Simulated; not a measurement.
## LaSiSn in the AlB2 type: lattice stability ahead of a resistivity run

Question: is the lattice of LaSiSn in the AlB2 type stable, and if so, what are its coupling constant and resistivity?

Method: DFT PBE, scalar-relativistic, plane waves, PAW; PAW set soft_1.

The structure was built from a prototype and need not be the compound's stable phase.

### 1. The structure

It takes space group P-6m2 (No. 187, hexagonal). Conventional cell: a = 4.520 Å, b = 4.520 Å, c = 4.746 Å, α = 90.00°, β = 90.00°, γ = 120.00°. Nearest to La lie 6 Si at 3.53 Å and 6 Sn at 3.53 Å. Nearest to Si lie 3 Sn at 2.61 Å and 6 La at 3.53 Å. Sn has 3 Si at 2.61 Å and 6 La at 3.53 Å nearest. Farther neighbours are not listed.

### 2. Quick single point

One cheap point first: pressure, gap and cost.

input.yaml

```yaml
crystal:
  lattice:
    - [4.51995, 0.0, 0.0]
    - [-2.25997, 3.91439, 0.0]
    - [0.0, 0.0, 4.74595]
  atoms:
    - { symbol: La, position: [0.0, 0.0, 0.0] }
    - { symbol: Si, position: [0.33333333, 0.66666667, 0.5] }
    - { symbol: Sn, position: [0.66666667, 0.33333333, 0.5] }
kpoints:
  mp_grid: { grid: [6, 6, 4] }
hamiltonian:
  xc: pbe
  pseudopotentials: { kind: paw, paw: { folder: soft_1 } }
scf:
  occupations: { method: gaussian, width: 0.1 }
output:
  forces: true
  stress: true
  eigenvalues: true
```

Started as:

```console
$ dft run input.yaml --threads 4 --pin off --max-ram 12288MiB --backend cpu --events-out ev --progress --plain --runs-dir out
```

Numbers of over 12 decimals in the logs are rounded to 6 here.

The log of the run:

```text
[the first part of the log is left out]
E sigma→0 (E₀):  -12911.639382 eV
Entropy (-TS):   -0.014777 eV (-4.926 meV/atom)
Fermi energy:    10.279153 eV
--- Per-component energies (eV) ---
  E_band       = -134.434329
  E_kinetic    = 390.631119
  E_local      = -1587.911793  (includes V_loc(G=0)·N_el)
  E_nonlocal   = 255.898962
  E_hartree    = 738.993280
  E_xc         = -323.677689
  E_vxc        = -271.163155  (∫ρ·V_xc dr)
  E_paw        = -10298.623134  (= ΣΔE_a)
  E_vpaw       = -399.876875  (= ΣTr[D̂ρ^β])
  E_aug_tail   = 0.000331  (compensation charges beyond the density's cutoff)
  E_ewald      = -2086.943071
  E_smearing   = -0.014777  (= −TS)
  E_closure    = -0.000000  (closes the sum)
  Σ components = -12911.646771   (vs F -12911.646771, Δ=0.00e0)
--- Forces (eV/Å), atoms counted from 1 ---
  atom   1  La     0.00000000     0.00000000     0.00000000
  atom   2  Si    -0.00000000    -0.00000000    -0.00000000
  atom   3  Sn     0.00000000     0.00000000     0.00000000
  max |Σ_I F_I| component: 5.55e-17 eV/Å
--- Stress (GPa, compression-positive) ---
        0.020552       0.000000       0.000000
        0.000000       0.020552      -0.000000
        0.000000      -0.000000      -6.648125
  P = ⅓ Tr σ = -2.2023 GPa (-22.023 kbar)
--- Band table (eV; the first three rows and the last of 21) ---
  k-point 0: bands = ["-23.0840", "-11.3967", "-11.3967", "-11.2968", "-11.2920", "-11.2920", "-6.7871", "-6.6568", "-6.6568", "-0.5027", "7.6887", "7.6887", "8.0256", "8.0935", "9.2314", "10.9636", "10.9636", "11.5162", "11.5162"]
  k-point 1: bands = ["-23.0820", "-11.3960", "-11.3960", "-11.2948", "-11.2936", "-11.2936", "-6.8763", "-6.6507", "-6.6507", "-0.1934", "6.5982", "7.8980", "7.8980", "8.2423", "10.2815", "10.2815", "10.4897", "11.3834", "11.3834"]
  k-point 2: bands = ["-23.0799", "-11.3953", "-11.3953", "-11.2952", "-11.2952", "-11.2927", "-6.9614", "-6.6446", "-6.6446", "0.1518", "5.6834", "8.1648", "8.1648", "8.5012", "9.8104", "9.8104", "10.9691", "10.9989", "10.9989"]
  k-point 20: bands = ["-23.0662", "-11.3932", "-11.3875", "-11.3019", "-11.2937", "-11.2810", "-6.8458", "-6.7976", "-6.7782", "1.9672", "1.9868", "6.1861", "8.2132", "8.2419", "11.3274", "11.3406", "11.4097", "11.5472", "11.5811"]
```

The job ended after 2.1 s (4 threads of Arm Neoverse V1, shared host; peak memory 0.4 GiB; 5.9 s of CPU time).

Numbers from this step:

* pressure: -2.202 GPa
* volume per atom: 27.99 Å³/atom
* metallic on mesh: yes
* gap on the k-mesh: 0 eV

The start is at -2.2 GPa on this mesh and has no gap.

### 3. Relaxation

Lattice constant and positions set the bands and the force constants, so the cell is relaxed first.

input.yaml: that of step 2 with these lines changed.

```diff
@@ -10,3 +10,3 @@
 kpoints:
-  mp_grid: { grid: [6, 6, 4] }
+  mp_grid: { grid: [9, 9, 6] }
 hamiltonian:
@@ -20 +20,6 @@
   eigenvalues: true
+relax:
+  adjacent_minimum: "off"
+  f_tol: 0.005
+  max_steps: 80
+  cell: { stress_tol: 0.05 }
```

The log of the run:

```text
[...]
Crystal: 3 atoms, lattice volume = 83.969 Å³
Basis set: ecut = 420 eV, 1629 PW (Γ), exchange–correlation on 64×64×64 points (8 copies of the dense FFT grid, shifted against one another)
Bands: 19, of which v1, the nominal top of the filled ones, is band 15 counted from 1 (14 counted from 0)
Symmetry: 12 space group operations
[...]
k-points: 48 of 486 (time reversal used)
[...]
SCF iter   1: F=—  HF=-12912.322588 eV  |F-HF|=—  |Δ(HF+E_count)|=         —  Δρ=3.48e-2  dr2=2.63e0  ethr=3.10e-3  ⟨swp⟩=5.9  Hψ=4892  notcnv=0
[...]
SCF iter   8: F=-12911.628244 eV  HF=-12911.628244 eV  |F-HF|=1.65e-8  |Δ(HF+E_count)|=   2.60e-7  Δρ=4.88e-6  dr2=4.00e-8  ethr=3.45e-10  ⟨swp⟩=7.9  Hψ=6291  notcnv=0
the search or the solves at the SCF's close seem to have found levels that the self-consistency loop had missed (the run counts 1). By its estimate they hold under 1e-12 electrons; where the run keeps them, the occupations were computed again with them
SCF 1 converged in 8 iterations: F = -12911.628244 eV  dr2 = 4.00e-8
[...]
relax step   1: F+E_penalty+E_count = -12911.62824410 eV  Δ(F+E_penalty+E_count) = +0.000e0 eV  max|allowed force component| = 3.331e-16 eV/Å  Δτ_max = 0.0000 Å  P = -1.838 GPa  Ω = 83.969 Å³  (8 SCF iters, dr2 threshold 1.00e-7 eV, accepted)
Crystal: 3 atoms, lattice volume = 80.970 Å³
Basis set: ecut = 420 eV, 1581 PW (Γ), exchange–correlation on 64×64×64 points (8 copies of the dense FFT grid, shifted against one another)
[...]
iter 1 solved again at ethr=4.66e-5 eV; its pass at ethr=3.10e-3 eV (dr2=1.35e-2 eV) is discarded
[...]
SCF iter   6: F=-12911.753599 eV  HF=-12911.753599 eV  |F-HF|=4.87e-8  |Δ(HF+E_count)|=   4.04e-7  Δρ=1.04e-5  dr2=1.46e-7  ethr=1.03e-9  ⟨swp⟩=8.6  Hψ=5544  notcnv=0
SCF 2 converged in 6 iterations: F = -12911.753599 eV  dr2 = 1.46e-7
relax step   2: F+E_penalty+E_count = -12911.75359888 eV  Δ(F+E_penalty+E_count) = -1.254e-1 eV  max|allowed force component| = 1.214e-16 eV/Å  Δτ_max = 0.0000 Å  P = -0.461 GPa  Ω = 80.970 Å³  energy of the carried Pulay correction = +1.096e-4 eV  (6 SCF iters, dr2 threshold 3.00e-7 eV, accepted)
Crystal: 3 atoms, lattice volume = 79.331 Å³
Basis set: ecut = 420 eV, 1557 PW (Γ), exchange–correlation on 64×64×64 points (8 copies of the dense FFT grid, shifted against one another)
[...]
SCF iter   6: F=-12911.803719 eV  HF=-12911.803719 eV  |F-HF|=7.36e-8  |Δ(HF+E_count)|=   1.09e-7  Δρ=1.13e-5  dr2=1.65e-7  ethr=1.03e-9  ⟨swp⟩=9.2  Hψ=5851  notcnv=0
SCF 3 converged in 6 iterations: F = -12911.803719 eV  dr2 = 1.65e-7
relax step   3: F+E_penalty+E_count = -12911.80371926 eV  Δ(F+E_penalty+E_count) = -5.012e-2 eV  max|allowed force component| = 2.044e-16 eV/Å  Δτ_max = 0.0000 Å  P = -0.014 GPa  Ω = 79.331 Å³  energy of the carried Pulay correction = +1.645e-4 eV  (6 SCF iters, dr2 threshold 3.00e-7 eV, accepted)
Basis set: ecut = 420 eV, 1557 PW (Γ), exchange–correlation on 64×64×60 points (8 copies of the dense FFT grid, shifted against one another)
[...]
SCF iter   6: F=-12911.803641 eV  HF=-12911.803641 eV  |F-HF|=3.64e-12  |Δ(HF+E_count)|=  5.46e-12  Δρ=6.86e-8  dr2=3.88e-12  ethr=1.00e-12  ⟨swp⟩=6.9  Hψ=4528  notcnv=0
SCF 4 converged in 6 iterations: F = -12911.803641 eV  dr2 = 3.88e-12
relax step   4: F+E_penalty+E_count = -12911.80364135 eV  Δ(F+E_penalty+E_count) = +7.791e-5 eV  max|allowed force component| = 1.857e-16 eV/Å  Δτ_max = 0.0000 Å  P = -0.015 GPa  Ω = 79.331 Å³  stress off target by 2.24e-2 GPa  SCF on the basis re-selected at this cell (its energy is not comparable with the rows above)  (6 SCF iters)
basis re-selected at this cell: Δ(F+E_penalty+E_count) = +7.791e-5 eV, ΔP = -0.001 GPa vs the last step (what re-selecting the basis moved, of the pressure what is left beyond the Pulay correction that the steps carried, after the strain that the cell walked since its last selection, with what the two solves' SCF thresholds leave and, on support functions, any second-order correction that the steps lacked; it is no measure of the basis error at this ecutwfc). The dense FFT grid was sized anew with the basis: this SCF ran on 32×32×30 points, the steps before it on 32×32×32, so part of this shift can come from that change (see relax.cell in the input reference). [rest of the remark cut]
SCF converged after 6 iterations
Free energy (F): -12911.803641 eV
[...]
Internal energy: -12911.790254 eV  (E = F + TS)
E sigma→0 (E₀):  -12911.796948 eV
Entropy (-TS):   -0.013387 eV (-4.462 meV/atom)
Fermi energy:    10.701830 eV
[...]
--- Stress (GPa, compression-positive) ---
       -0.010777      -0.000000       0.000000
        0.000000      -0.010777      -0.000000
        0.000000      -0.000000      -0.022430
  P = ⅓ Tr σ = -0.0147 GPa (-0.147 kbar)
--- Band table (eV; the first three rows and the last of 48) ---
  k-point 0: bands = [... 11 lower, 7.9760, 8.0620, 9.5202, 10.0094, 11.6069, 11.6069, 12.4019, 12.4019]
  k-point 1: bands = [... 11 lower, 8.1273, 8.1273, 8.3400, 10.9524, 11.0249, 11.0249, 12.3285, 12.3285]
  k-point 2: bands = [... 11 lower, 8.5026, 8.5026, 8.5910, 10.2585, 10.2585, 11.8478, 11.9394, 11.9394]
  k-point 47: bands = [... 11 lower, 7.2683, 8.6981, 8.7203, 11.7902, 11.9003, 12.1196, 12.3782, 12.5539]
--- Relaxed structure (3 steps of the walk, 3 accepted, 1 SCFs on fresh bases) ---
  F+E_penalty+E_count = -12911.80364135 eV   max|allowed force component| = 1.857e-16 eV/Å   (the final SCF, on the basis selected at the relaxed cell)
  cell:  # Å, volume = 79.3313 Å³
    - [4.624869, -2.95376058051656e-6, -6.222745433046906e-18]
    - [-2.312432, 4.005256, 3.1113692747007328e-18]
    - [-6.5338874183100316e-18, 0, 4.282672]
  atoms:
    - { symbol: La, position: [0, 0, 0] }
    - { symbol: Si, position: [0.333333, 0.666667, 0.500000] }
    - { symbol: Sn, position: [0.666667, 0.333333, 0.500000] }
```

Wall time 15 s (4 threads); peak memory 0.48 GiB; 50 s of CPU time.

The steps of the relaxation:

```csv
step,energy less that of the first step (eV),largest force component (eV/Å),pressure (GPa),volume (Å³)
1,0.0000,0.0000,-1.84,83.97
2,-0.1254,0.0000,-0.46,80.97
3,-0.1755,0.0000,-0.01,79.33
4*,-0.1754,0.0000,-0.01,79.33
```

Relaxation steps marked * repeat the geometry before them on a plane-wave basis chosen anew for their cell, so energy and pressure can jump there.

The run keeps the 12 symmetry operations that it works with, so distortions that break them were not tested.

```csv
"conventional cell, symmetrised",before,after,change
a (Å),4.520,4.625,+2.3 %
b (Å),4.520,4.625,+2.3 %
c (Å),4.746,4.283,-9.8 %
volume (Å³/atom),27.99,26.44,-5.5 %
```

The relaxed structure:

```xyz
3
Lattice="4.6249 0.0000 0.0000 -2.3124 4.0053 0.0000 0.0000 0.0000 4.2827" Properties=species:S:1:pos:R:3 pbc="T T T"
La    0.0000    0.0000    0.0000
Si    0.0000    2.6702    2.1413
Sn    2.3124    1.3351    2.1413
```

This step gave:

- pressure: -0.01466 GPa
- volume per atom: 26.44 Å³/atom

The largest force is now zero by symmetry and the largest stress component 0.022 GPa.

### 4. Relaxing tightly for phonons

No force is left; the cell is relaxed once more with another smearing and tight thresholds.

input.yaml, the sections that differ from step 3:

```yaml
crystal:
  lattice:
    - [4.6248692517, -2.9538e-06, 0.0]
    - [-2.3124320678, 4.005255738, 0.0]
    - [0.0, 0.0, 4.2826716272]
  atoms:
    - { symbol: La, position: [0.0, 0.0, 0.0] }
    - { symbol: Si, position: [0.3333333333, 0.6666666667, 0.5] }
    - { symbol: Sn, position: [0.6666666667, 0.3333333333, 0.5] }
kpoints:
  mp_grid: { grid: [6, 6, 6] }
scf:
  occupations: { method: methfessel_paxton, width: 0.2 }
relax:
  adjacent_minimum: "off"
  f_tol: 0.001
  max_steps: 60
  cell: { stress_tol: 0.01 }
# hamiltonian, output: as in step 3
```

The log of the run:

```text
[the first part of the log is left out]
  E_vxc        = -272.833334  (∫ρ·V_xc dr)
  E_paw        = -10297.893017  (= ΣΔE_a)
  E_vpaw       = -398.909948  (= ΣTr[D̂ρ^β])
  E_aug_tail   = 0.000333  (compensation charges beyond the density's cutoff)
  E_ewald      = -2138.218832
  E_smearing   = -0.009079  (= −TS)
  E_closure    = -0.000000  (closes the sum)
  Σ components = -12911.780017   (vs F -12911.780017, Δ=0.00e0)
[...]
--- Stress (GPa, compression-positive) ---
       -0.002053       0.000000      -0.000000
        0.000000      -0.002053       0.000000
       -0.000000       0.000000      -0.005065
  P = ⅓ Tr σ = -0.0031 GPa (-0.031 kbar)
--- Band table (eV; the first three rows and the last of 28) ---
[...]
--- Relaxed structure (5 steps of the walk, 4 accepted, 1 SCFs on fresh bases) ---
[...]
cell:  # Å, volume = 79.0451 Å³
    - [4.643457, -2.965662542962695e-6, 0]
    - [-2.321726, 4.021353, -5.59457428631044e-19]
    - [0, -5.982071090939922e-19, 4.233130]
  atoms:
    - { symbol: La, position: [0, 0, 0] }
    - { symbol: Si, position: [0.333333, 0.666667, 0.500000] }
    - { symbol: Sn, position: [0.666667, 0.333333, 0.500000] }
```

Run time: 14 s. Hardware: 4 threads; peak memory 0.45 GiB.

Relaxation path:

```csv
step,energy less that of the first step (eV),largest force component (eV/Å),pressure (GPa),volume (Å³)
1,0.0000,0.0000,-0.12,79.33
2,-0.0010,0.0000,0.08,79.00
3,-0.0009,0.0000,-0.13,79.12
4,-0.0014,0.0000,0.01,79.05
5,-0.0014,0.0000,0.00,79.05
6,-0.0014,0.0000,0.00,79.05
```

The log counts 1 steps on a newly chosen plane-wave basis, not all of them marked here; energy and pressure can jump at such steps. Relaxation step 3 was tried and not accepted.

```csv
"conventional cell, symmetrised",before,after,change
a (Å),4.625,4.643,+0.4 %
b (Å),4.625,4.643,+0.4 %
c (Å),4.283,4.233,-1.2 %
volume (Å³/atom),26.44,26.35,-0.4 %
```

Final coordinates:

```
La Si Sn
1.0
     4.64346    0.00000    0.00000
    -2.32173    4.02135    0.00000
     0.00000    0.00000    4.23313
La Si Sn
1 1 1
Cartesian
  0.0000 0.0000 0.0000
  0.0000 2.6809 2.1166
  2.3217 1.3404 2.1166
```

Numbers from this step:

```yaml
pressure: -0.003057 GPa
volume_per_atom: 26.35 Å³/atom
```

The largest force is now zero by symmetry and the largest stress component 0.0051 GPa, small enough for phonons.

(Part 1 of 3 ends here.)

[Logs are printed without paths, hosts, clocks, repeated set-up lines and the standing remarks that a program may print on its own settings, such as how far it seeks lower states.]

[Hosts, paths, dates, database ids (printed as entryN), source tags and the programs' standing remarks are cut or masked in the printed files.]
